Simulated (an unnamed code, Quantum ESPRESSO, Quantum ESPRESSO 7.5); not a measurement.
# puckered GeS, 1 layer: biaxial strain by an ASE script

Aim: band edges, gap and stiffness of puckered GeS, 1 layer under biaxial strain.

Main program and level: Quantum ESPRESSO 7.5; plane-wave DFT, PBE, GBRV ultrasoft pseudopotentials (geometry by the unnamed code with PAW datasets; geometry under PBE).

## (1) The structure

The cell holds 4 atoms: 2 Ge and 2 S. Cell: a = 4.470 Å, b = 3.670 Å, c = 17.440 Å, α = 90.0°, β = 90.0°, γ = 90.0°. It derives from GeS. Vacuum lies along c.

## (2) Geometry from the unnamed code

A relaxation in the unnamed code fixes the structure of this slab for the runs on it.

Contents of input.yaml:

```yaml
crystal:
  lattice:
    - [4.47, 0.0, 0.0]
    - [0.0, 3.67, 0.0]
    - [0.0, 0.0, 17.44]
  atoms:
    - { symbol: Ge, position: [0.06, 0.0, 0.4300458716] }
    - { symbol: S, position: [0.44, 0.5, 0.4357798165] }
    - { symbol: S, position: [0.94, 0.0, 0.5642201835] }
    - { symbol: Ge, position: [0.56, 0.5, 0.5699541284] }
kpoints:
  mp_grid: { grid: [8, 8, 1] }
hamiltonian:
  xc: pbe
scf:
  occupations: { method: fermi_dirac, width: 0.05 }
  convergence: { dr2_threshold: 1.0e-08 }
efield:
  axis: 3
  dipole_correction: true
  ramp_position: 0.97
  ramp_width: 0.04
relax:
  f_tol: 0.01
  cell: { fix: [c, alpha, beta] }
output:
  write_potential: true
  write_density: true
  volumetric_format: npy
```

Run with:

```bash
dft run input.yaml --threads 2 --pin off --max-ram 4096MiB --backend cpu --events-out ev --progress --plain --runs-dir out
```

Numbers of over 12 decimals in the logs are rounded to 6 here.

The program printed:

```text
Warning: relax.cell: scf.convergence.dr2_threshold = 1e-8 eV is looser than the 4e-10 eV advised for a relaxation that steers and ends on the stress (1e-10 eV for each atom of the cell: 4). What an SCF threshold leaves in a stress goes as its square root, and in the free energy as the threshold itself, and one threshold admits the most on a small cell: [figures from the program's tests cut] Set scf.convergence.dr2_threshold to 4e-10 eV or tighter. The threshold is an SCF's pass mark: one that does not reach it within its budget of iterations ends unconverged, or closes short of it on a stop that the run arms, and scf.convergence.dr2_threshold's page says what that costs each kind of run
Engine: dft, aarch64-unknown-linux-gnu
Pseudopotentials: kind: paw
Pseudopotential: Ge, paw, valence charge 14, recommended cutoff 420 eV (normal), Ge.paw
Pseudopotential: S, paw, valence charge 6, recommended cutoff 420 eV (normal), S.paw
Functional definition: PBE
  parameter kappa = 0.804
  parameter beta = 0.066725
  exchange = pbe_x(kappa = kappa, mu = beta*pi^2/3)
  correlation = pbe_c(beta = beta)
Crystal: 4 atoms, lattice volume = 286.101 Å³
Basis set: ecut = 420 eV, 5613 PW (Γ), exchange–correlation on 60×50×240 points (8 copies of the dense FFT grid, shifted against one another)
Bands: 24, of which v1, the nominal top of the filled ones, is band 20 counted from 1 (19 counted from 0)
Symmetry: 2 space group operations
k-points: 25 of 64 (time reversal used)
Non-local potential: Ge, projectors of the file, l = 0: 2, l = 1: 2, l = 2: 3, l = 3: 1
Non-local potential: S, projectors of the file, l = 0: 2, l = 1: 2, l = 2: 2
PAW form: soft (Blöchl's): semilocal exchange-correlation on the pseudo side does not see the compensation charge
PAW one-centre angular grid: Ge, 590 points (default); XC on 64 Gauss nodes
PAW one-centre angular grid: S, 110 points (default); XC on 64 Gauss nodes
Initial density: superposition of atomic densities (neutral atoms: chi_scale 0, normalization atom), corrected by the library's trained network
Initial wavefunctions: pseudopotential atomic-orbital guess
Functional: x = pbe(κ = 0.804, μ = 0.219515), c = pbe(β = 0.066725)
SCF iter   1: F=—  HF=-10395.020019 eV  |F-HF|=—  |Δ(HF+E_count)|=         —  Δρ=1.35e-3  dr2=8.48e-3  ethr=1.77e-3  p=-0.000 e·Å  D=-8.90e-5 V/Å  ΔV_dip=0.00 eV  dr2_dipole=3.79e-8  V_vac-E_F(+/−)=4.42/4.41 eV  ⟨swp⟩=6.6  Hψ=2913  notcnv=0
efield: sawtooth ramp at fractional position 0.9700 (set: `efield.ramp_position`, or a place that a band, a saddle search or an elastic batch's reference lends), width 0.0400; the density the first Hamiltonian is built on has a dipole p = -0.000 e·Å; the dipole correction subtracts the counter field D = -8.90e-5 V/Å, which shifts the + side's vacuum level by +0.00 eV against the − side's; the planar-averaged density in the ramp window peaks in size at 1.7e-5 e/Å³
preconditioner: auto → Resta (q_TF=auto, 1.966 Å⁻¹)  ε∞=2.3  [insulator: Δε(μ)=1.526 eV  Ē_g=8.571 eV  σ=0.050 eV  W_gap=1.00  n_scr=34 (ndim 8)  ℏωp=9.8 eV  f_vac=0.642  D(μ)=0.00/eV (n_scr^D=0)  ε∞_Penn≈2.3  vacuum switching on, ρ_ref=5.3e-3 e/Å³]
SCF iter   2: F=—  HF=-10395.018817 eV  |F-HF|=—  |Δ(HF+E_count)|=   1.20e-3  Δρ=5.98e-4  dr2=1.64e-3  ethr=2.12e-5  p=-0.000 e·Å  D=-1.84e-5 V/Å  ΔV_dip=0.00 eV  dr2_dipole=1.35e-8  V_vac-E_F(+/−)=4.36/4.36 eV  ⟨swp⟩=2.8  Hψ=1275  notcnv=0
SCF iter   3: F=—  HF=-10395.019178 eV  |F-HF|=—  |Δ(HF+E_count)|=   3.60e-4  Δρ=2.03e-4  dr2=2.08e-4  ethr=4.09e-6  p=-0.000 e·Å  D=-6.29e-5 V/Å  ΔV_dip=0.00 eV  dr2_dipole=1.69e-7  V_vac-E_F(+/−)=4.30/4.30 eV  ⟨swp⟩=3.0  Hψ=1100  notcnv=0
SCF iter   4: F=—  HF=-10395.019194 eV  |F-HF|=—  |Δ(HF+E_count)|=   1.58e-5  Δρ=6.75e-5  dr2=2.80e-5  ethr=5.19e-7  p=0.000 e·Å  D=6.49e-5 V/Å  ΔV_dip=-0.00 eV  dr2_dipole=3.41e-7  V_vac-E_F(+/−)=4.28/4.28 eV  ⟨swp⟩=2.0  Hψ=1100  notcnv=0
SCF iter   5: F=—  HF=-10395.019156 eV  |F-HF|=—  |Δ(HF+E_count)|=   3.74e-5  Δρ=2.68e-5  dr2=4.72e-6  ethr=7.00e-8  p=-0.000 e·Å  D=-1.33e-4 V/Å  ΔV_dip=0.00 eV  dr2_dipole=9.45e-7  V_vac-E_F(+/−)=4.27/4.27 eV  ⟨swp⟩=3.0  Hψ=1100  notcnv=0
SCF iter   6: F=—  HF=-10395.019100 eV  |F-HF|=—  |Δ(HF+E_count)|=   5.58e-5  Δρ=1.81e-5  dr2=5.17e-6  ethr=1.18e-8  p=0.000 e·Å  D=1.50e-4 V/Å  ΔV_dip=-0.00 eV  dr2_dipole=1.51e-6  V_vac-E_F(+/−)=4.27/4.27 eV  ⟨swp⟩=2.0  Hψ=745  notcnv=0
SCF iter   7: F=—  HF=-10395.019100 eV  |F-HF|=—  |Δ(HF+E_count)|=   4.94e-7  Δρ=5.98e-6  dr2=2.06e-7  ethr=1.18e-8  p=0.000 e·Å  D=1.52e-5 V/Å  ΔV_dip=-0.00 eV  dr2_dipole=3.36e-8  V_vac-E_F(+/−)=4.27/4.27 eV  ⟨swp⟩=2.0  Hψ=686  notcnv=0
SCF iter   8: F=—  HF=-10395.019100 eV  |F-HF|=—  |Δ(HF+E_count)|=   1.29e-7  Δρ=1.55e-6  dr2=1.02e-8  ethr=2.50e-11  p=-0.000 e·Å  D=-4.03e-6 V/Å  ΔV_dip=0.00 eV  dr2_dipole=1.52e-9  V_vac-E_F(+/−)=4.27/4.27 eV  ⟨swp⟩=7.0  Hψ=4019  notcnv=0
SCF iter   9: F=-10395.019100 eV  HF=-10395.019100 eV  |F-HF|=5.31e-10  |Δ(HF+E_count)|=   1.49e-8  Δρ=3.26e-7  dr2=2.15e-10  ethr=2.50e-11  p=-0.000 e·Å  D=-8.60e-6 V/Å  ΔV_dip=0.00 eV  dr2_dipole=9.66e-12  V_vac-E_F(+/−)=4.27/4.27 eV  ⟨swp⟩=8.0  Hψ=3349  notcnv=0
SCF 1 converged in 9 iterations: F = -10395.019100 eV  dr2 = 2.15e-10
  greatest PAW one-centre occupation: 0.998 electrons in one spin orbital (limit 2), on the Ge atom at site 0 (counted from 0), in its partial waves of l = 2
relax step   1: F+E_penalty+E_count = -10395.01910003 eV  Δ(F+E_penalty+E_count) = +0.000e0 eV  max|allowed force component| = 1.572e-1 eV/Å  Δτ_max = 0.0000 Å  P = -0.115 GPa  Ω = 286.101 Å³  fix = [c, alpha, beta]  reactions: c +0.123 GPa; beta +0.000 GPa/rad  (9 SCF iters, accepted)
Crystal: 4 atoms, lattice volume = 285.615 Å³
Basis set: ecut = 420 eV, 5621 PW (Γ), exchange–correlation on 60×50×240 points (8 copies of the dense FFT grid, shifted against one another)
Initial density: handed on by an earlier stage of this run
Initial wavefunctions: those handed on with the density
iter 1 solved again at ethr=6.31e-6 eV; its pass at ethr=3.10e-3 eV (dr2=2.53e-3 eV) is discarded
SCF iter   1: F=—  HF=-10395.031782 eV  |F-HF|=—  |Δ(HF+E_count)|=         —  Δρ=1.13e-3  dr2=2.68e-3  ethr=6.31e-6  p=-0.000 e·Å  D=-9.57e-7 V/Å  ΔV_dip=0.00 eV  dr2_dipole=2.82e-10  V_vac-E_F(+/−)=4.26/4.26 eV  ⟨swp⟩=2.2  Hψ=3591  notcnv=0
[...]
relax step   6: F+E_penalty+E_count = -10395.03634608 eV  Δ(F+E_penalty+E_count) = -1.165e-4 eV  max|allowed force component| = 1.463e-2 eV/Å  Δτ_max = 0.0020 Å  P = -0.021 GPa  Ω = 287.940 Å³  energy of the carried Pulay correction = -6.331e-5 eV  fix = [c, alpha, beta]  reactions: c -0.023 GPa; beta -0.000 GPa/rad  (6 SCF iters, accepted)
[...]
relax step   7: F+E_penalty+E_count = -10395.03640113 eV  Δ(F+E_penalty+E_count) = -5.505e-5 eV  max|allowed force component| = 1.127e-3 eV/Å  Δτ_max = 0.0032 Å  P = +0.000 GPa  Ω = 287.769 Å³  energy of the carried Pulay correction = -5.743e-5 eV  fix = [c, alpha, beta]  reactions: c +0.001 GPa; beta -0.000 GPa/rad  (6 SCF iters, accepted)
Basis set: ecut = 420 eV, 5637 PW (Γ), exchange–correlation on 64×50×240 points (8 copies of the dense FFT grid, shifted against one another)
Initial wavefunctions: pseudopotential atomic-orbital guess (no wavefunctions were taken with the density)
iter 1 solved again at ethr=1.67e-7 eV; its pass at ethr=3.10e-3 eV (dr2=6.66e-5 eV) is discarded
SCF iter   1: F=—  HF=-10395.027073 eV  |F-HF|=—  |Δ(HF+E_count)|=         —  Δρ=2.51e-4  dr2=4.41e-6  ethr=1.67e-7  p=0.000 e·Å  D=1.87e-6 V/Å  ΔV_dip=-0.00 eV  dr2_dipole=3.96e-10  V_vac-E_F(+/−)=4.23/4.23 eV  ⟨swp⟩=4.2  Hψ=4918  notcnv=0
efield: sawtooth ramp at fractional position 0.9700 (set: `efield.ramp_position`, or a place that a band, a saddle search or an elastic batch's reference lends), width 0.0400; the density the first Hamiltonian is built on has a dipole p = 0.000 e·Å; the dipole correction subtracts the counter field D = 1.87e-6 V/Å, which shifts the + side's vacuum level by -0.00 eV against the − side's; the planar-averaged density in the ramp window peaks in size at 5.8e-6 e/Å³
preconditioner: auto → Resta (q_TF=auto, 1.964 Å⁻¹)  ε∞=2.3  [insulator: Δε(μ)=1.782 eV  Ē_g=8.595 eV  σ=0.050 eV  W_gap=1.00  n_scr=34 (ndim 8)  ℏωp=9.8 eV  f_vac=0.642  D(μ)=0.00/eV (n_scr^D=0)  ε∞_Penn≈2.3  vacuum switching on, ρ_ref=5.4e-3 e/Å³]
SCF iter   2: F=—  HF=-10395.033241 eV  |F-HF|=—  |Δ(HF+E_count)|=   6.17e-3  Δρ=1.26e-4  dr2=9.94e-7  ethr=1.10e-8  p=0.000 e·Å  D=6.77e-6 V/Å  ΔV_dip=-0.00 eV  dr2_dipole=3.56e-10  V_vac-E_F(+/−)=4.23/4.23 eV  ⟨swp⟩=3.0  Hψ=951  notcnv=0
SCF iter   3: F=—  HF=-10395.036331 eV  |F-HF|=—  |Δ(HF+E_count)|=   3.09e-3  Δρ=1.69e-5  dr2=7.10e-8  ethr=2.48e-9  p=-0.000 e·Å  D=-4.56e-6 V/Å  ΔV_dip=0.00 eV  dr2_dipole=4.09e-9  V_vac-E_F(+/−)=4.23/4.23 eV  ⟨swp⟩=3.0  Hψ=956  notcnv=0
SCF iter   4: F=—  HF=-10395.036459 eV  |F-HF|=—  |Δ(HF+E_count)|=   1.28e-4  Δρ=2.34e-6  dr2=5.11e-8  ethr=2.50e-11  p=0.000 e·Å  D=2.10e-5 V/Å  ΔV_dip=-0.00 eV  dr2_dipole=1.49e-8  V_vac-E_F(+/−)=4.23/4.23 eV  ⟨swp⟩=12.2  Hψ=4670  notcnv=0
SCF iter   5: F=—  HF=-10395.036462 eV  |F-HF|=—  |Δ(HF+E_count)|=   3.10e-6  Δρ=9.60e-7  dr2=1.10e-8  ethr=1.28e-10  p=-0.000 e·Å  D=-3.17e-6 V/Å  ΔV_dip=0.00 eV  dr2_dipole=3.16e-9  V_vac-E_F(+/−)=4.23/4.23 eV  ⟨swp⟩=2.0  Hψ=734  notcnv=0
SCF iter   6: F=-10395.036463 eV  HF=-10395.036463 eV  |F-HF|=7.60e-8  |Δ(HF+E_count)|=   4.16e-7  Δρ=3.23e-7  dr2=4.81e-10  ethr=2.50e-11  p=0.000 e·Å  D=3.21e-6 V/Å  ΔV_dip=-0.00 eV  dr2_dipole=6.66e-11  V_vac-E_F(+/−)=4.23/4.23 eV  ⟨swp⟩=8.1  Hψ=3259  notcnv=0
SCF 8 converged in 6 iterations: F = -10395.036463 eV  dr2 = 4.81e-10
relax step   8: F+E_penalty+E_count = -10395.03646277 eV  Δ(F+E_penalty+E_count) = -6.164e-5 eV  max|allowed force component| = 1.120e-3 eV/Å  Δτ_max = 0.0000 Å  P = +0.000 GPa  Ω = 287.769 Å³  fix = [c, alpha, beta]  reactions: c +0.002 GPa; beta -0.000 GPa/rad  stress off target by 6.12e-4 GPa on what of the cell is left free  SCF on the basis re-selected at this cell (its energy is not comparable with the rows above)  (6 SCF iters)
basis re-selected at this cell: Δ(F+E_penalty+E_count) = -6.164e-5 eV, ΔP = +0.000 GPa vs the last step (what re-selecting the basis moved, of the pressure what is left beyond the Pulay correction that the steps carried, after the strain that the cell walked since its last selection, with what the two solves' SCF thresholds leave and, on support functions, any second-order correction that the steps lacked; it is no measure of the basis error at this ecutwfc). The dense FFT grid was sized anew with the basis: this SCF ran on 32×25×120 points, the steps before it on 30×25×120, so part of this shift can come from that change (see relax.cell in the input reference). [rest of the remark cut]
WARN: The input density's exchange-correlation potential varies sharply where the density is thin. Do not read a vacuum level from v_tot or v_xc, or from such a field of the output density. On a cell that repeats whose density bears no net charge and no dipole along the vacuum's axis use v_es (v_loc + v_h of the components); under efield.dipole_correction with no amplitude use v_es + v_field, which holds any external [...]
SCF converged after 6 iterations
Free energy (F): -10395.036463 eV
Harris-Foulkes:  -10395.036463 eV  (|F-HF|=7.60e-8)
Internal energy: -10395.036463 eV  (E = F + TS)
E sigma→0 (E₀):  -10395.036463 eV
Fermi energy:    -0.699466 eV
Dipole field:    D = 0.000012 V/Å  (p = 0.000020 e·Å, saw-weighted, corrected)
Work function:   Φ+ = 4.2315 eV   Φ− = 4.2317 eV
Levels:          The Fermi level and band energies are counted from a zero that moves with the ramp; work functions are not
--- Per-component energies (eV) ---
  E_band       = -650.600378
  E_kinetic    = 430.392417
  E_local      = -19312.514153  (includes V_loc(G=0)·N_el)
  E_nonlocal   = 885.697393
  E_hartree    = 9132.265106
  E_xc         = -343.459391
  E_vxc        = -300.917286  (∫ρ·V_xc dr)
  E_paw        = -5230.598916  (= ΣΔE_a)
  E_vpaw       = -617.789805  (= ΣTr[D̂ρ^β])
  E_aug_tail   = 0.000623  (compensation charges beyond the density's cutoff)
  E_efield     = 0.000000  (sawtooth field / dipole correction)
  E_vefield    = -0.000086  (∫n·V_field dr)
  E_ewald      = 4043.180458
  E_smearing   = -0.000000  (= −TS)
  E_closure    = 0.000000  (closes the sum)
  Σ components = -10395.036463   (vs F -10395.036463, Δ=0.00e0)
--- Forces (eV/Å), atoms counted from 1 ---
  atom   1  Ge     0.00056390    -0.00000000    -0.00008222
  atom   2  S     -0.00058221     0.00000000    -0.00112029
  atom   3  S     -0.00055219     0.00000000     0.00109999
  atom   4  Ge     0.00056851    -0.00000000     0.00010004
  max |Σ_I F_I| component: 2.47e-6 eV/Å
--- Stress (GPa, compression-positive) ---
       -0.000307      -0.000000       0.000021
       -0.000000      -0.000612      -0.000000
        0.000022      -0.000000       0.001568
  P = ⅓ Tr σ = 0.0002 GPa (0.002 kbar)
--- Band table (eV; the first three rows and the last of 25) ---
  k-point 0: bands = [... 16 lower, -4.2796, -2.9880, -2.9769, -1.5915, 0.2962, 1.3950, 1.9479, 2.8625]
  k-point 1: bands = [... 16 lower, -4.5272, -3.3600, -2.7545, -1.6618, 0.4315, 1.6864, 2.0429, 2.5990]
  k-point 2: bands = [... 16 lower, -4.3773, -3.6015, -2.5791, -1.9143, 0.6679, 0.8237, 2.1225, 2.1364]
  k-point 24: bands = [... 16 lower, -5.1097, -5.1097, -2.6192, -2.6191, 1.9669, 1.9669, 2.9569, 2.9569]
--- Relaxed structure (7 steps of the walk, 7 accepted, 1 SCFs on fresh bases) ---
  F+E_penalty+E_count = -10395.03646277 eV   max|allowed force component| = 1.120e-3 eV/Å   (the final SCF, on the basis selected at the relaxed cell)
  cell:  # Å, volume = 287.7690 Å³
    - [4.538889, 0.0, 0]
    - [0.0, 3.635365, 0.0]
    - [0, 0.0, 17.44]
  atoms:
    - { symbol: Ge, position: [0.069293, 0.0, 0.426249] }
    - { symbol: S, position: [0.430708, 0.500000, 0.439491] }
    - { symbol: S, position: [0.930706, 0.0, 0.560509] }
    - { symbol: Ge, position: [0.569292, 0.500000, 0.573751] }
```

It took 57 s on 2 threads of Arm Neoverse V1, shared host; peak memory 0.52 GiB.

The steps of the relaxation:

```
step  energy less that of the first step (eV)  largest force component (eV/Å)  pressure (GPa)  volume (Å³)
   1                                   0.0000                          0.1572           -0.11       286.10
   2                                  -0.0123                          0.0800           -0.06       285.61
   3                                  -0.0157                          0.0134           -0.01       284.37
   4                                  -0.0161                          0.0106           -0.03       285.29
   5                                  -0.0171                          0.0139            0.00       287.82
   6                                  -0.0172                          0.0146           -0.02       287.94
   7                                  -0.0173                          0.0011            0.00       287.77
  8*                                  -0.0174                          0.0011            0.00       287.77
```

Relaxation steps marked * repeat the geometry before them on a plane-wave basis chosen anew for their cell, so energy and pressure can jump there.

| cell as run | before | after | change |
| --- | --- | --- | --- |
| a (Å) | 4.470 | 4.539 | +1.5 % |
| b (Å) | 3.670 | 3.635 | -0.9 % |

The atoms that moved most (Å, along periodic axes as changes of fractional coordinates times the final cell, across vacuum about the mean position):

```csv
atom,dx,dy,dz,length
Ge1,0.042,0.000,-0.066,0.079
Ge4,0.042,0.000,0.066,0.079
S3,-0.042,0.000,-0.065,0.077
S2,-0.042,0.000,0.065,0.077
```

Final coordinates:

```xyz
4
Lattice="4.5389 0.0000 0.0000 0.0000 3.6354 0.0000 0.0000 0.0000 17.4400" Properties=species:S:1:pos:R:3
Ge    0.3145    0.0000    7.4338
S     1.9549    1.8177    7.6647
S     4.2244    0.0000    9.7753
Ge    2.5840    1.8177   10.0062
```

Read from the output:

| Quantity | Value |
| --- | --- |
| free energy | -10395.0365 eV |
| Fermi energy | -0.6995 eV |
| gap by band count | 1.782 eV |
| symmetry operations | 2 |
| dipole along the normal | 1.97e-5 e·Å |
| vacuum level at the upper face over a Fermi level inside the gap | 4.231 eV |
| vacuum level at the lower face over a Fermi level inside the gap | 4.232 eV |

[end of part 1 of 2]

[Logs are printed without paths, hosts, clocks, repeated set-up lines and the standing remarks that a program may print on its own settings, such as how far it seeks lower states.]

[Hosts, paths, dates, database ids (printed as entryN), source tags and the programs' standing remarks are cut or masked in the printed files.]

[Maps of the electrostatic potential energy from the unnamed code leave out the sawtooth potential of an applied field or a dipole correction, so their vacuum need not be flat; planar profiles and work functions include it.]
